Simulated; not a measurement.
# I(V) of Tc(0001) / 5.0 Å / 2 layers Al(111) / 5.0 Å / Tc(0001), part 2 of 2

How does Tc(0001) / 5.0 Å / 2 layers Al(111) / 5.0 Å / Tc(0001) conduct as the bias rises, and where does the voltage fall?

unnamed code; plane-wave DFT, PBE, PAW files; density and current solved under bias between two reservoirs (Landauer), atoms on ideal sites; PAW set dft+soft_1.

So far. Step 2 (With a voltage probe of 50 meV): The biased cycles converged, and the potential of a lead differs from one period to the next by at most 54 meV, more than the few hundredths of an eV wanted.

**3. Coherent transport alone**

The probe is taken away, which leaves coherent transport: elastic scattering and the film's resonances stay, the loss of phase and energy in the film goes, and states bound in the film are filled by rule, by the side they lie on.

input.yaml reads:

```yaml
crystal:
  lattice:
    - [2.74, 0.0, 0.0]
    - [-1.37, 2.3729096064, 0.0]
    - [0.0, 0.0, 74.9284693396]
  atoms:
    - { symbol: Tc, position: [0.3333333333, 0.6666666667, 0.0934224342] }
    - { symbol: Tc, position: [0.6666666667, 0.3333333333, 0.1227704247] }
    - { symbol: Tc, position: [0.3333333333, 0.6666666667, 0.1521184151] }
    - { symbol: Tc, position: [0.6666666667, 0.3333333333, 0.1814664055] }
    - { symbol: Tc, position: [0.3333333333, 0.6666666667, 0.2108143959] }
    - { symbol: Tc, position: [0.6666666667, 0.3333333333, 0.2401623863] }
    - { symbol: Tc, position: [0.3333333333, 0.6666666667, 0.2695103767] }
    - { symbol: Tc, position: [0.6666666667, 0.3333333333, 0.2988583672] }
    - { symbol: Tc, position: [0.3333333333, 0.6666666667, 0.3282063576] }
    - { symbol: Tc, position: [0.6666666667, 0.3333333333, 0.357554348] }
    - { symbol: Tc, position: [0.3333333333, 0.6666666667, 0.3869023384] }
    - { symbol: Tc, position: [0.6666666667, 0.3333333333, 0.4162503288] }
    - { symbol: Al, position: [0.0, 0.0, 0.482980639] }
    - { symbol: Al, position: [0.3333333333, 0.6666666667, 0.517019361] }
    - { symbol: Tc, position: [0.6666666667, 0.3333333333, 0.5837496712] }
    - { symbol: Tc, position: [0.3333333333, 0.6666666667, 0.6130976616] }
    - { symbol: Tc, position: [0.6666666667, 0.3333333333, 0.642445652] }
    - { symbol: Tc, position: [0.3333333333, 0.6666666667, 0.6717936424] }
    - { symbol: Tc, position: [0.6666666667, 0.3333333333, 0.7011416328] }
    - { symbol: Tc, position: [0.3333333333, 0.6666666667, 0.7304896233] }
    - { symbol: Tc, position: [0.6666666667, 0.3333333333, 0.7598376137] }
    - { symbol: Tc, position: [0.3333333333, 0.6666666667, 0.7891856041] }
    - { symbol: Tc, position: [0.6666666667, 0.3333333333, 0.8185335945] }
    - { symbol: Tc, position: [0.3333333333, 0.6666666667, 0.8478815849] }
    - { symbol: Tc, position: [0.6666666667, 0.3333333333, 0.8772295753] }
    - { symbol: Tc, position: [0.3333333333, 0.6666666667, 0.9065775658] }
kpoints:
  mp_grid: { grid: [8, 8, 1] }
hamiltonian:
  xc: pbe
  pseudopotentials: { kind: paw, paw: { Al: "soft_1/Al.paw" } }
scf:
  occupations: { method: fermi_dirac, width: 0.1 }
  max_iter: 80
output:
  current_voltage:
    leads: [[5, 7], [19, 21]]
    bias: [0.5]
    kmesh: [16, 16]
    de: 0.036
    electrode_ends: [11, 14]
  write_potential: true
  write_density: true
  volumetric_format: npy
```

Command:

```console
$ dft run input.yaml --threads 8 --pin off --max-ram 15360MiB --backend cpu --events-out ev --progress --plain --runs-dir out
```

Numbers of over 12 decimals in the logs are rounded to 6 here.

Log:

```text
[...]
Crystal: 26 atoms, lattice volume = 487.168 Å³
Basis set: ecut = 500 eV, 12033 PW (Γ)
Bands: 220, of which v1, the nominal top of the filled ones, is band 183 counted from 1 (182 counted from 0)
Symmetry: 6 space group operations
[...]
k-points: 10 of 64 (time reversal used)
[...]
SCF iter   1: F=—  HF=-130636.642319 eV  |F-HF|=—  |Δ(HF+E_count)|=         —  Δρ=5.57e-2  dr2=1.16e3  ethr=3.10e-3  ⟨swp⟩=7.3  Hψ=8690  notcnv=0
[...]
SCF iter  13: F=-130623.866268 eV  HF=-130623.866268 eV  |F-HF|=3.36e-8  |Δ(HF+E_count)|=   1.54e-8  Δρ=3.85e-7  dr2=3.40e-8  ethr=2.73e-11  ⟨swp⟩=7.6  Hψ=5908  notcnv=0
SCF 1 converged in 13 iterations: F = -130623.866268 eV  dr2 = 3.40e-8
[...]
bias +0 V, iteration  1: dr2 2.94e-1 eV, mean Fermi level 15.3307 eV
bias +0 V, iteration  2: dr2 2.77e-3 eV, mean Fermi level 15.3322 eV
bias +0 V, iteration  3: dr2 1.06e-4 eV, mean Fermi level 15.3325 eV
bias +0 V, iteration  4: dr2 4.78e-6 eV, mean Fermi level 15.3325 eV
bias +0 V, iteration  5: dr2 1.57e-7 eV, mean Fermi level 15.3325 eV
bias +0 V, iteration  6: dr2 1.44e-8 eV, mean Fermi level 15.3325 eV
bias +0.5 V, iteration  1: dr2 1.18e3 eV, mean Fermi level 15.3439 eV
bias +0.5 V, iteration  2: dr2 2.69e1 eV, mean Fermi level 15.3443 eV
bias +0.5 V, iteration  3: dr2 1.27e0 eV, mean Fermi level 15.3441 eV
bias +0.5 V, iteration  4: dr2 1.73e-2 eV, mean Fermi level 15.3462 eV
bias +0.5 V, iteration  5: dr2 3.36e-3 eV, mean Fermi level 15.3455 eV
bias +0.5 V, iteration  6: dr2 1.11e-4 eV, mean Fermi level 15.3458 eV
bias +0.5 V, iteration  7: dr2 1.12e-5 eV, mean Fermi level 15.3458 eV
bias +0.5 V, iteration  8: dr2 7.32e-7 eV, mean Fermi level 15.3458 eV
bias +0.5 V, iteration  9: dr2 4.10e-8 eV, mean Fermi level 15.3458 eV
transmission: 162 of 1620 steps passed
transmission: 324 of 1620 steps passed
[...]
transmission: 1620 of 1620 steps passed
[...]
SCF converged after 13 iterations
Free energy (F): -130623.866268 eV
[...]
Internal energy: -130623.043195 eV  (E = F + TS)
E sigma→0 (E₀):  -130623.454731 eV
Entropy (-TS):   -0.823073 eV (-31.657 meV/atom)
Fermi energy:    15.325181 eV
[...]
--- Band table (eV; the first three rows and the last of 10) ---
  k-point 0: bands = [... 179 lower, 14.3246, 14.3246, 14.3246, 14.3246, 14.4301, 14.4301, 14.4301, 14.4301, ... 33 higher]
  k-point 1: bands = [... 179 lower, 14.4746, 14.4746, 14.5128, 14.5129, 14.5789, 14.6043, 14.6097, 14.6097, ... 33 higher]
  k-point 2: bands = [... 179 lower, 14.7880, 14.7882, 14.8842, 14.8842, 15.1227, 15.1227, 15.3603, 15.3603, ... 33 higher]
  k-point 9: bands = [... 179 lower, 15.1520, 15.1844, 15.1849, 15.2845, 15.2847, 15.4600, 15.4602, 15.7841, ... 33 higher]
--- Current–voltage curve ---
[...]
electrodes : end at 31.19 and 43.74 Å
  density    : 377 bands, filled at a thermal energy of 1.000e-1 eV; current at 300 K
[...]
At 0 V the conductance is 4.4342e-6 S, 6.8200e13 S/m².
  At 0.5 V, more electrons lie in bound states, which couple to no lead and are filled by their side, than have moved since 0 V: before a thin film that holds them the field can be low. See output.current_voltage.electrode_ends.
```

It took 6.3 min on 8 threads of Arm Neoverse V1, shared host; peak memory 8.8 GiB.

This step gave:

```
conductance at 0 V                        : 6.82e13 S/m²
conductance at 0 V per cell               : 0.05723 G₀
current at 0.5 V                          : 6.68e-7 A
voltage drop at 0.5 V                     : 0.4934 V
I/V at the lowest positive bias, per cell : 0.01724 G₀
```

Cell area 6.502 Å². The current through one cell, I by bias:

| bias (V) | current through one cell, I (μA) |
| --- | --- |
| 0.000 | 0 |
| 0.500 | 0.668 |

Curves for up to five of the biases; the window between the two Fermi levels is ±V/2. Table of transmission per spin, zone mean by energy, zero at the mean Fermi level; read off at these points:

| energy (eV) | 0 V | 0.5 V |
| --- | --- | --- |
| -0.540 | - | 0.0182 |
| -0.504 | - | 0.0122 |
| -0.432 | - | 0.0218 |
| -0.396 | - | 0.0129 |
| -0.324 | - | 0.00925 |
| -0.288 | 0.0394 | 0.0459 |
| -0.216 | 0.0235 | 0.0307 |
| -0.180 | 0.0792 | 0.0276 |
| -0.144 | 0.0290 | 0.0352 |
| -0.072 | 0.0151 | 0.0110 |
| -0.036 | 0.0298 | 0.00365 |
| 0.000 | 0.0726 | 0.00422 |
| 0.036 | 0.0790 | 0.0105 |
| 0.072 | 0.0734 | 0.0244 |
| 0.144 | 0.0125 | 0.0150 |
| 0.180 | 0.0116 | 0.0163 |
| 0.216 | 0.0110 | 0.0166 |
| 0.288 | 0.0208 | 0.0200 |
| 0.324 | - | 0.0225 |
| 0.396 | - | 0.0257 |
| 0.432 | - | 0.0289 |
| 0.504 | - | 0.0136 |
| 0.540 | - | 0.0226 |

The open channels of the leads at 0 V, zone mean by energy, zero at the Fermi level:

| energy (eV) | channels left | channels right |
| --- | --- | --- |
| -0.288 | 1.54 | 1.54 |
| -0.252 | 1.56 | 1.56 |
| -0.216 | 1.61 | 1.61 |
| -0.180 | 1.52 | 1.52 |
| -0.144 | 1.56 | 1.56 |
| -0.108 | 1.52 | 1.52 |
| -0.072 | 1.38 | 1.38 |
| -0.036 | 1.38 | 1.38 |
| 0.000 | 1.55 | 1.55 |
| 0.036 | 1.59 | 1.59 |
| 0.072 | 1.48 | 1.48 |
| 0.108 | 1.55 | 1.55 |
| 0.144 | 1.5 | 1.5 |
| 0.180 | 1.41 | 1.41 |
| 0.216 | 1.41 | 1.41 |
| 0.252 | 1.41 | 1.41 |
| 0.288 | 1.45 | 1.45 |

Hartree potential energy less that at 0 V, planar mean, 0.5 V against z:

| z (Å) | Hartree potential energy less that at 0 V, planar mean, 0.5 V (eV) |
| --- | --- |
| 0.0 | 0.0129 |
| 2.5 | 0.135 |
| 5.0 | 0.248 |
| 7.5 | 0.263 |
| 10.0 | 0.263 |
| 12.5 | 0.263 |
| 15.0 | 0.263 |
| 17.5 | 0.262 |
| 20.0 | 0.261 |
| 22.5 | 0.261 |
| 25.0 | 0.259 |
| 27.5 | 0.258 |
| 30.0 | 0.257 |
| 32.5 | 0.243 |
| 35.0 | -0.0927 |
| 37.5 | -0.125 |
| 40.0 | -0.101 |
| 42.5 | -0.225 |
| 45.0 | -0.230 |
| 47.5 | -0.232 |
| 50.0 | -0.233 |
| 52.5 | -0.235 |
| 55.0 | -0.234 |
| 57.5 | -0.235 |
| 60.0 | -0.237 |
| 62.5 | -0.237 |
| 65.0 | -0.237 |
| 67.5 | -0.237 |
| 70.0 | -0.218 |
| 72.5 | -0.106 |

The conductance at 0 V is 6.8e13 S/m², 21 % over the 5.6e13 S/m² of the last finished run.

**4. Results**

```yaml
conductance_at_0_v_with_the_probe: 5.6e13 S/m²
current_density_at_0p5_v_with_the_probe: 1.05e13 A/m²
voltage_drop_at_0p5_v_with_the_probe: 0.493 V
```

With the voltage probe the junction passes 1.0e13 A/m² at 0.5 V and has a conductance of 5.6e13 S/m² at 0 V. With 0.047 G0 per surface cell the junction is in the tunnelling regime. 98.6 % of the bias falls between the cuts in the two leads at 0.5 V, the rest at the reservoirs. The conductance at 0 V is 2.7 times I/V at 0.5 V: with the probe the transmission lists the coherent part alone, so this isn't traced here. The leads' potential fails to repeat by up to 54 meV, more than the few hundredths of an eV wanted. On every other k-point the current with the probe differs by up to 27 % (at 0.5 V), so the mesh isn't converged. On every other k-point the current without the probe differs by up to 31 % (at 0.5 V), so the mesh isn't converged. With the voltage probe the current at 0.5 V is 1.02 times that of coherent transport alone, a difference no larger than the currents' own change on the half mesh. Al(111) is compressed by 4.3 % in plane to fit Tc(0001), at its own atomic volume.

[Logs are printed without paths, hosts, clocks, repeated set-up lines and the standing remarks that a program may print on its own settings, such as how far it seeks lower states.]

[Hosts, paths, dates, database ids (printed as entryN), source tags and the programs' standing remarks are cut or masked in the printed files.]
